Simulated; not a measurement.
# SiO (puckered monolayer (GeS type)): the gap up the ladder of methods, part 2 of 2

Wanted: a ladder of band gaps for SiO (puckered monolayer (GeS type)), from density functionals to G0W0.

Density functionals, hybrids and G0W0, plane waves, PAW. Known limits of the many-body steps: finite bands, screening cutoff and k mesh; no spin-orbit coupling in G0W0; screening cutoff under 40 eV in some runs; crude mesh.

So far. Step 4 (PBE0 on the 4×6×1 mesh): Over mesh and listed points the gap is 2.709 eV, from k = (0.000, 0.450, 0.000) to k = (0.000, 0.500, 0.000). The least direct gap found is 2.725 eV, at k = (0.000, 0.450, 0.000). On the 4×6×1 mesh alone the same run gives 2.775 eV, so that mesh misses an edge of PBE0: 2.775 − 2.709 = +0.066 eV. PBE0 against HSE06: 2.709 − 2.038 = +0.671 eV, with the same mesh, files and cutoff, and both edges at the same k points.

In doubt: masses and optical values from hybrid runs of this build are listed as unsure (step 6), which bears on the screening that GW takes from such a start.

### 6. G0W0@HSE06, 4×6×1 mesh, 299 empty bands, screening to 54 eV, PAW set soft_1 files

This step: G0W0 on HSE06, plane waves, PAW; PAW set soft_1.

File input.yaml:

```yaml
crystal:
  lattice:
    - [4.5089660309, 0.0, 0.0]
    - [0.0, 2.6859207781, 0.0]
    - [0.0, 0.0, 27.4]
  atoms:
    - { symbol: Si, position: [0.1910117887, 0.0, 0.5381102152] }
    - { symbol: O, position: [0.4089882113, 0.5, 0.510104564] }
    - { symbol: Si, position: [0.6910117887, 0.5, 0.4618897848] }
    - { symbol: O, position: [-0.0910117887, 0.0, 0.489895436] }
  periodic: [true, true, false]
kpoints:
  mp_grid: { grid: [4, 6, 1] }
hamiltonian:
  xc: hse06
  pseudopotentials: { kind: paw, paw: { folder: soft_1 } }
scf:
  occupations: { method: fixed }
gw:
  n_empty_bands: 299
  ecut_chi: 54.0
  qp_bands: [v2, c2]
  qp_kpoints: band_edges
  screening: { model: contour_deformation }
```

Started as:

```console
$ dft run input.yaml --threads 4 --pin off --max-ram 17510MiB --backend cpu --events-out ev --progress --plain --runs-dir out
```

Numbers of over 12 decimals in the logs are rounded to 6 here.

What it wrote:

```text
[...]
Crystal: 4 atoms, lattice volume = 331.834 Å³
Basis set: ecut = 420 eV, 6533 PW (Γ)
Bands: 14, of which v1, the nominal top of the filled ones, is band 10 counted from 1 (9 counted from 0)
Symmetry: 4 space group operations
[...]
k-points: 12 of 24 (time reversal used)
[...]
2    11     -2.5890    -7.5922    -3.4682   -11.6942  0.7261    -1.9332    -1.9553  root
     2    12     -0.9611    -8.3983    -3.7537   -12.7191  0.6731    -0.3624    -0.3940  root
[...]
11     9     -6.2648   -15.5155     1.0251   -14.2360  0.7193    -6.5220    -6.5192  root
    11    10     -6.2648   -15.5155     1.0251   -14.2360  0.7193    -6.5220    -6.5192  root
    11    11     -3.2829    -9.1180    -2.6706   -12.4465  0.7290    -2.6024    -2.6250  root
    11    12     -3.2829    -9.1180    -2.6706   -12.4465  0.7290    -2.6024    -2.6250  root
[key lines of the parts left out:]
Free energy (F): -2407.136559 eV
Fermi energy:    -5.926288 eV
```

Run time: 7.7 min. Hardware: 4 threads of Arm Neoverse V1, shared host; peak memory 5.2 GiB.

This step gave:

```
bands summed                                    : 309
plane waves in the screening matrix             : 319
G0W0 gap over the corrected points              : 3.114 eV
k of the valence top                            : 0, -0.5, 0
k of the conduction bottom                      : 0, -0.5, 0
starting gap on the mesh                        : 2.094 eV
Z at the valence top                            : 0.7240
Z at the conduction bottom                      : 0.7393
least direct G0W0 gap over the corrected points : 3.114 eV
```

Over 7 of 12 irreducible mesh points the G0W0 gap is 3.114 eV, direct, at k = (0.000, -0.500, 0.000). The HSE06 gap of this run on the mesh is 2.094 eV. The two states that bound the G0W0 gap lie that far apart at the start, so the correction of the gap is 3.114 − 2.094 = +1.020 eV. G0W0@HSE06 against G0W0@PBE with 309 bands (a further run, in the table below): 3.114 − 2.501 = +0.613 eV, with the same mesh, files and cutoffs, and both edges at the same k points.

### 7. The ladder

Each gap is the least one over the points named; times are wall times on shared hosts, not benchmarks. A G0W0 time includes the run's own self-consistent start. Runs with listed points see these and the mesh alone, so an edge that moves elsewhere is missed. Rows marked * are further runs, not shown as steps, whose inputs differ from the G0W0 step on the same start in the columns given; solver thresholds can differ too. Symmetry makes (0.000, 0.500, 0.000) and (0.000, -0.500, 0.000) one point.

| level | mesh | files, cutoff | bands summed, screening | points | gap (eV) | valence top | conduction bottom | least direct gap (eV) | time |
| --- | --- | --- | --- | --- | --- | --- | --- | --- | --- |
| PBE | 4×8×1 | soft_1 PAW, 420 eV | - | mesh and path | 1.407 | (0.000, 0.450, 0.000) | (0.000, 0.500, 0.000) | 1.427 | 5.7 s |
| HSE06 | 4×6×1 | soft_1 PAW, 420 eV | - | mesh and listed points | 2.038 | (0.000, 0.450, 0.000) | (0.000, 0.500, 0.000) | 2.067 | 1.7 min |
| PBE0 | 4×6×1 | soft_1 PAW, 420 eV | - | mesh and listed points | 2.709 | (0.000, 0.450, 0.000) | (0.000, 0.500, 0.000) | 2.725 | 98 s |
| G0W0@PBE* | 4×6×1 | soft_1 PAW, 420 eV | 115, 27 eV | 7 of 12 irreducible mesh points | 2.421 | (0.000, -0.500, 0.000) | (0.000, -0.500, 0.000) | 2.421 | 31 s |
| G0W0@PBE* | 4×6×1 | soft_1 PAW, 420 eV | 309, 54 eV | 7 of 12 irreducible mesh points | 2.501 | (0.000, -0.500, 0.000) | (0.000, -0.500, 0.000) | 2.501 | 2.4 min |
| G0W0@PBE | 4×6×1 | soft_1 PAW, 420 eV | 653, 90 eV | 7 of 12 irreducible mesh points | 2.549 | (0.000, -0.500, 0.000) | (0.000, -0.500, 0.000) | 2.549 | 11 min |
| G0W0@PBE* | 6×10×1 | soft_1 PAW, 420 eV | 309, 54 eV | 11 of 24 irreducible mesh points | 2.623 | (0.000, -0.500, 0.000) | (0.000, -0.500, 0.000) | 2.623 | 7 min |
| G0W0@PBE* | 2×2×1 | soft_1 PAW, 420 eV | 309, 54 eV | all 4 irreducible mesh points | 1.801 | (0.000, -0.500, 0.000) | (0.000, -0.500, 0.000) | 1.801 | 20 s |
| G0W0@HSE06 | 4×6×1 | soft_1 PAW, 420 eV | 309, 54 eV | 7 of 12 irreducible mesh points | 3.114 | (0.000, -0.500, 0.000) | (0.000, -0.500, 0.000) | 3.114 | 7.7 min |

### 8. Summary of results

| Quantity | Value |
| --- | --- |
| PBE, over mesh and path | 1.407 eV |
| HSE06, over mesh and listed points | 2.038 eV |
| PBE0, over mesh and listed points | 2.709 eV |
| G0W0@PBE (653 bands, 4×6×1), over 7 of 12 irreducible mesh points | 2.549 eV |
| G0W0@HSE06, over 7 of 12 irreducible mesh points | 3.114 eV |
| known limits | finite bands, screening cutoff and k mesh; no spin-orbit coupling in G0W0; screening cutoff under 40 eV in some runs; crude mesh |

In words: The rows run from 1.407 eV (PBE) to 3.114 eV (G0W0@HSE06). They differ in mesh, bands and screening cutoff of G0W0 and the points over which the gap was sought as well as in level, so only pairs that share these are like for like. PBE0 against HSE06: 2.709 − 2.038 = +0.671 eV, with the same mesh, files and cutoff, and both edges at the same k points. G0W0@HSE06 against G0W0@PBE with 309 bands: 3.114 − 2.501 = +0.613 eV, with the same mesh, files and cutoffs, and both edges at the same k points. G0W0@PBE (653 bands, 4×6×1) moves the gap of its own start on the mesh by 2.549 − 1.455 = +1.094 eV, between the same two levels. Over mesh and path, PBE puts the valence top at k = (0.000, 0.450, 0.000), where no G0W0 correction was computed. The G0W0 gap over the whole zone is therefore not known from this run; at its settings it can only be equal to or under the 2.549 eV found, and no correction is carried over from another point. For the start itself the gap is 1.407 eV over mesh and path and 1.455 eV on the mesh of the G0W0 run, in runs that differ in mesh (4×8×1 and 4×6×1). G0W0@HSE06 moves the gap of its own start on the mesh by 3.114 − 2.094 = +1.020 eV, between the same two levels. Over mesh and listed points, HSE06 puts the valence top at k = (0.000, 0.450, 0.000), where no G0W0 correction was computed. The G0W0 gap over the whole zone is therefore not known from this run; at its settings it can only be equal to or under the 3.114 eV found, and no correction is carried over from another point. For the start itself the gap is 2.038 eV over mesh and listed points and 2.094 eV on the mesh of the G0W0 run. For G0W0@PBE: from 115 bands and 27 eV to 653 bands and 90 eV the gap moves by 2.549 − 2.421 = +0.128 eV (rung by rung 2.421, 2.501, 2.549 eV); bands and screening cutoff rise together, so their parts are not told apart. A line in one over the bands through the two highest rungs gives 2.549 + (2.549 − 2.501) × 309 / (653 − 309) = 2.592 eV, and through the pair below 2.501 + (2.501 − 2.421) × 115 / (309 − 115) = 2.548 eV. The two differ by 0.044 eV, not under the 0.030 eV asked, so the law does not hold well over these rungs and the limit is not known. The other G0W0 rows are shown at one basis each (309 bands), so their distance from the limit is not known here. With the 6×10×1 mesh in place of the 4×6×1 mesh and all else as in the G0W0@PBE row with 309 bands, the gap differs by 2.623 − 2.501 = +0.122 eV, and that of the start by 1.460 − 1.455 = +0.005 eV. With the 2×2×1 mesh in place of the 4×6×1 mesh and all else as in the G0W0@PBE row with 309 bands, the gap differs by 1.801 − 2.501 = −0.700 eV, and that of the start by 1.406 − 1.455 = −0.049 eV. For G0W0@PBE (653 bands, 4×6×1): the program marks 4 of the 28 corrected levels as in doubt (Z under floor), neither edge state among them. The G0W0 runs are scalar-relativistic. G0W0 is shown with one set of atomic data (soft_1 PAW), so the error from the files is not known here. A screening cutoff under 40 eV is crude: G0W0@PBE with 115 bands at 27 eV. The 2×2×1 mesh is crude for this cell: the images of its supercell lie only 5 Å apart. Failed or unusable runs of this series, left out of the table: G0W0@PBE (4×6×1 mesh, soft_1 PAW files, 420 eV, 1181 empty bands) reached its time limit after 25 min.

[Paths, hosts, dates, memory and timing lines, banners, echoed tables and standing remarks are left out of the program output.]

[Logs are printed without paths, hosts, clocks, repeated set-up lines and the standing remarks that a program may print on its own settings, such as how far it seeks lower states.]

[Runs of the session that timed out or met a known fault of the program may be left out.]

[Cells called generated may have been cut or substituted from an entry of the Crystallography Open Database or the Materials Project.]

[Hosts, paths, dates, database ids (printed as entryN), source tags and the programs' standing remarks are cut or masked in the printed files.]
